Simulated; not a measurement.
# What other settings do to the phonons of CuAs3 (built on the sites of a database entry of Sb3Au), part 2 of 2

Aim: a phonon run on CuAs3 (built on the sites of a database entry of Sb3Au) at the usual settings, then tests of other inputs against it.

DFT PBEsol, scalar-relativistic, plane waves, PAW.

So far, highest frequency on the path or at a solved wavevector (cm⁻¹): step 3 (response at finite wavevector) 189.

The structure was built from a prototype and need not be the compound's stable phase.

## Step 4: Test: the unrelaxed cell

The change under test: the unrelaxed cell. Away from rest the second derivatives are not those of a minimum. Against the base run the input also has a cap on SCF iterations.

File input.yaml:

```yaml
crystal:
  lattice:
    - [-2.75967, 2.75967, 2.75967]
    - [2.75967, -2.75967, 2.75967]
    - [2.75967, 2.75967, -2.75967]
  atoms:
    - { symbol: As, position: [0.0, 0.5, 0.5] }
    - { symbol: As, position: [0.5, 0.0, 0.5] }
    - { symbol: As, position: [0.5, 0.5, 0.0] }
    - { symbol: Cu, position: [0.0, 0.0, 0.0] }
kpoints:
  mp_grid: { grid: [10, 10, 10] }
hamiltonian:
  xc: pbesol
scf:
  occupations: { method: methfessel_paxton, width: 0.15 }
  max_iter: 90
output:
  eigenvalues: true
phonons:
  method: dfpt
  qmesh: [2, 2, 2]
  temperatures: { t_max: 1000, t_step: 50 }
  qpath:
    path:
      - [[0.0, 0.0, 0.0], [0.5, -0.5, 0.5], [0.0, 0.0, 0.5], [0.0, 0.0, 0.0], [0.25, 0.25, 0.25], [0.5, -0.5, 0.5]]
      - [[0.25, 0.25, 0.25], [0.0, 0.0, 0.5]]
    npoints: 10
```

Command:

```console
$ dft run input.yaml --threads 8 --pin off --max-ram 14336MiB --backend cpu --events-out ev --progress --plain --runs-dir out
```

Numbers of over 12 decimals in the logs are rounded to 6 here.

Output:

```text
[...]
Crystal: 4 atoms, lattice volume = 84.068 Å³
Basis set: ecut = 420 eV, 1601 PW (Γ), exchange–correlation on 64×64×64 points (8 copies of the dense FFT grid, shifted against one another)
Bands: 39, of which v1, the nominal top of the filled ones, is band 32 counted from 1 (31 counted from 0)
Symmetry: 48 space group operations
k-points: 47 of 1000
[...]
SCF iter   1: F=—  HF=-21026.577203 eV  |F-HF|=—  |Δ(HF+E_count)|=         —  Δρ=7.26e-3  dr2=2.53e-2  ethr=1.77e-3  ⟨swp⟩=5.6  Hψ=6318  notcnv=0  defer=6
[...]
SCF iter  11: F=-21026.572765 eV  HF=-21026.572765 eV  |F-HF|=1.46e-11  |Δ(HF+E_count)|=    0.00e0  S|Δr|=    0.00e0  Δρ=2.30e-8  dr2=3.13e-13  ethr=1.00e-12  ⟨swp⟩=8.4  Hψ=8403  notcnv=0
SCF 1 converged in 11 iterations: F = -21026.572765 eV  dr2 = 3.13e-13
[...]
SCF iter   3: F=-21026.572765 eV  HF=-21026.572765 eV  |F-HF|=1.09e-11  |Δ(HF+E_count)|=    0.00e0  S|Δr|=    0.00e0  Δρ=4.98e-8  dr2=1.08e-12  ethr=1.00e-12  ⟨swp⟩=1.8  Hψ=4243  notcnv=0
SCF 2 converged in 3 iterations: F = -21026.572765 eV  dr2 = 1.08e-12
[...]
SCF converged after 11 iterations
[...]
Free energy (F): -21026.572765 eV
[...]
Internal energy: -21026.571560 eV  (E = F + TS)
E sigma→0 (E₀):  -21026.572464 eV
Entropy (-TS):   -0.001205 eV (-0.301 meV/atom)
Fermi energy:    9.543526 eV
[...]
--- Band table (eV; the first three rows and the last of 47) ---
  k-point 0: bands = [... 28 lower, 7.3417, 7.3417, 8.1678, 8.1678, 8.1678, 10.1537, 13.7135, 13.7135, ... 3 higher]
  k-point 1: bands = [... 28 lower, 7.1816, 7.2237, 7.8208, 8.0950, 8.5142, 10.6919, 13.9056, 13.9187, ... 3 higher]
  k-point 2: bands = [... 28 lower, 7.3108, 7.4037, 7.6614, 7.9139, 9.2201, 11.6438, 13.2794, 13.4013, ... 3 higher]
  k-point 46: bands = [... 28 lower, 7.3093, 7.3093, 9.5815, 9.5815, 9.5815, 10.9751, 15.8335, 15.8335, ... 3 higher]
[...]
ASR residual: 3.812e-5 → 0.000e0 eV/Å²; symmetrization residual: 1.777e-5 eV/Å²
  ASR residual per site (eV/Å²): 1.16e-5 1.16e-5 1.16e-5 3.81e-5
[...]
--- Phonons (arbitrary-q DFPT): 3 irreducible q on the 2×2×2 mesh ---
[...]
interpolated dispersion: 62 rows × 12 modes
[...]
```

Wall time 2.1 min (8 threads of Arm Neoverse V2, shared host); peak memory 2.4 GiB; 16 min of CPU time.

The run finished. A setting was moved off its sound value on purpose, so it serves as a test and not as the result.

The fault put into the input: phonons at the unrelaxed input cell.

## Step 5: Test: cold smearing 0.2 eV

The change under test: cold smearing 0.2 eV. Smearing changes how the states near the Fermi level or the gap screen a displacement.

input.yaml, the sections that differ from step 4:

```yaml
crystal:
  lattice:
    - [-2.5894909673, 2.5894909673, 2.5894909673]
    - [2.5894909673, -2.5894909673, 2.5894909673]
    - [2.5894909673, 2.5894909673, -2.5894909673]
  atoms:
    - { symbol: As, position: [0.0, 0.5, 0.5] }
    - { symbol: As, position: [0.5, 0.0, 0.5] }
    - { symbol: As, position: [0.5, 0.5, 0.0] }
    - { symbol: Cu, position: [0.0, 0.0, 0.0] }
scf:
  occupations: { method: cold, width: 0.2 }
# kpoints, hamiltonian, output, phonons: as in step 4
```

Output:

```text
[...]
Crystal: 4 atoms, lattice volume = 69.455 Å³
Basis set: ecut = 420 eV, 1409 PW (Γ), exchange–correlation on 60×60×60 points (8 copies of the dense FFT grid, shifted against one another)
Bands: 39, of which v1, the nominal top of the filled ones, is band 32 counted from 1 (31 counted from 0)
Symmetry: 48 space group operations
k-points: 47 of 1000
[...]
SCF iter   1: F=—  HF=-21027.247984 eV  |F-HF|=—  |Δ(HF+E_count)|=         —  Δρ=7.34e-3  dr2=2.10e-2  ethr=1.77e-3  ⟨swp⟩=5.3  Hψ=6187  notcnv=0  defer=1
[...]
SCF iter  10: F=-21027.244182 eV  HF=-21027.244182 eV  |F-HF|=7.28e-12  |Δ(HF+E_count)|=  7.28e-12  S|Δr|=    0.00e0  Δρ=4.73e-8  dr2=2.32e-12  ethr=1.00e-12  ⟨swp⟩=8.3  Hψ=8988  notcnv=0
SCF 1 converged in 10 iterations: F = -21027.244182 eV  dr2 = 2.32e-12
[...]
SCF iter   3: F=-21027.244182 eV  HF=-21027.244182 eV  |F-HF|=1.46e-11  |Δ(HF+E_count)|=  3.64e-12  S|Δr|=    0.00e0  Δρ=4.75e-8  dr2=1.25e-12  ethr=1.00e-12  ⟨swp⟩=1.2  Hψ=3896  notcnv=0
SCF 2 converged in 3 iterations: F = -21027.244182 eV  dr2 = 1.25e-12
[...]
SCF converged after 10 iterations
[...]
Free energy (F): -21027.244182 eV
[...]
Internal energy: -21027.239390 eV  (E = F + TS)
E sigma→0 (E₀):  -21027.242584 eV
Entropy (-TS):   -0.004792 eV (-1.198 meV/atom)
Fermi energy:    12.728563 eV
[...]
--- Band table (eV; the first three rows and the last of 47) ---
  k-point 0: bands = [... 28 lower, 10.0789, 10.0789, 10.8332, 10.8332, 10.8332, 13.5684, 16.4718, 16.4718, ... 3 higher]
  k-point 1: bands = [... 28 lower, 9.7515, 9.8739, 10.5641, 10.7360, 11.3433, 14.1216, 16.7046, 16.7309, ... 3 higher]
  k-point 2: bands = [... 28 lower, 9.9099, 10.0502, 10.4996, 10.5718, 12.2814, 15.0925, 17.0218, 17.2409, ... 3 higher]
  k-point 46: bands = [... 28 lower, 9.9697, 9.9697, 12.7151, 12.7151, 12.7151, 15.1965, 20.1738, 20.1738, ... 3 higher]
[...]
ASR residual: 4.134e-5 → 0.000e0 eV/Å²; symmetrization residual: 2.011e-5 eV/Å²
  ASR residual per site (eV/Å²): 4.13e-5 4.13e-5 4.13e-5 1.15e-5
[...]
--- Phonons (arbitrary-q DFPT): 3 irreducible q on the 2×2×2 mesh ---
[...]
interpolated dispersion: 62 rows × 12 modes
[...]
```

Elapsed: 1.7 min, on 8 threads; peak memory 2.1 GiB; 13 min of CPU time.

This step gave:

* sum-rule residual before enforcement: 4.13e-5 eV/Å²
* lowest frequency on the path: -96.43 cm⁻¹
* highest frequency on the path or at a solved wavevector: 188.4 cm⁻¹
* highest optical mode at the zone centre (no LO-TO term): 149.5 cm⁻¹
* lowest optical zone-centre mode: -56.53 cm⁻¹
* lowest mode on the q mesh (acoustic modes at Γ apart): -96.43 cm⁻¹

Frequencies (cm⁻¹) solved at each irreducible wavevector; negative means imaginary. Frequencies by wavevector, by row:

| q in reciprocal lattice units | star | mode 1 | mode 2 | mode 3 | mode 4 | mode 10 | mode 11 | mode 12 |
| --- | --- | --- | --- | --- | --- | --- | --- | --- |
| 0 0 0 | 1 | -56.5 | -56.5 | -56.5 | 0 | 149.5 | 149.5 | 149.5 |
| 0 0 -0.5 | 6 | -96.4 | -45.4 | 62.8 | 81.3 | 175.6 | 178 | 182.2 |
| -0.5 -0.5 -0.5 | 1 | 5.7 | 5.7 | 5.7 | 43.2 | 159.8 | 159.8 | 159.8 |

Patterns of degenerate modes are one choice out of their space. Modes at Γ, with each element's share of the kinetic energy (negative means imaginary):

| mode | frequency (cm⁻¹) | symmetry | As % | Cu % |
| --- | --- | --- | --- | --- |
| 1 | -56.5 | T2u | 100 | 0 |
| 2 | -56.5 | T2u | 100 | 0 |
| 3 | -56.5 | T2u | 100 | 0 |
| 4 | 0.0 | acoustic | 78 | 22 |
| 5 | 0.0 | acoustic | 78 | 22 |
| 6 | 0.0 | acoustic | 78 | 22 |
| 7 | 91.3 | T1u | 89 | 11 |
| 8 | 91.3 | T1u | 89 | 11 |
| 9 | 91.3 | T1u | 89 | 11 |
| 10 | 149.5 | T1u | 33 | 67 |
| 11 | 149.5 | T1u | 33 | 67 |
| 12 | 149.5 | T1u | 33 | 67 |

Displacements in mode 3 (-56.5 cm⁻¹), the largest set to 1:
```
As1  0.00  0.06 -1.00
As2  0.21  0.00  1.00
As3 -0.21 -0.06  0.00
Cu4  0.00  0.00  0.00
```

Displacements in mode 8 (91.3 cm⁻¹), the largest set to 1:
```
As1  0.72  0.13 -0.74
As2 -0.53 -0.18 -0.74
As3 -0.53  0.13  1.00
Cu4  0.40 -0.10  0.56
```

With cold smearing 0.2 eV the modes on the same q mesh, paired by rank, move by up to 29.0 cm⁻¹.

## Step 6: What came out

```
highest optical mode at the zone centre (no LO-TO term), base                 : 150 cm⁻¹
lowest optical zone-centre mode, base                                         : -51.0 cm⁻¹
highest optical mode at the zone centre (no LO-TO term), cold smearing 0.2 eV : 149 cm⁻¹
lowest optical zone-centre mode, cold smearing 0.2 eV                         : -56.5 cm⁻¹
```

In words: Of the tests that ran, the largest move (156.0 cm⁻¹) comes with the unrelaxed cell. With the unrelaxed cell the modes on the same q mesh, paired by rank, move by up to 156.0 cm⁻¹, and the result is not to be trusted. With cold smearing 0.2 eV the modes on the same q mesh, paired by rank, move by up to 29.0 cm⁻¹. The base run itself has imaginary modes: it ran to its end, but the structure is not a minimum. The q mesh stands for a supercell only 9.0 Å across, so branches between the solved wavevectors are rough. With no gap, or one that is small against the smearing, the frequencies hang on the k mesh and the smearing, most of all near Kohn anomalies. The starting cell was built on a prototype and not taken from a measurement, so the phase need not exist. These are harmonic frequencies at zero temperature: anharmonic shifts, linewidths and thermal expansion are left out.

[Logs are printed without paths, hosts, clocks, repeated set-up lines and the standing remarks that a program may print on its own settings, such as how far it seeks lower states.]

[Hosts, paths, dates, database ids (printed as entryN), source tags and the programs' standing remarks are cut or masked in the printed files.]
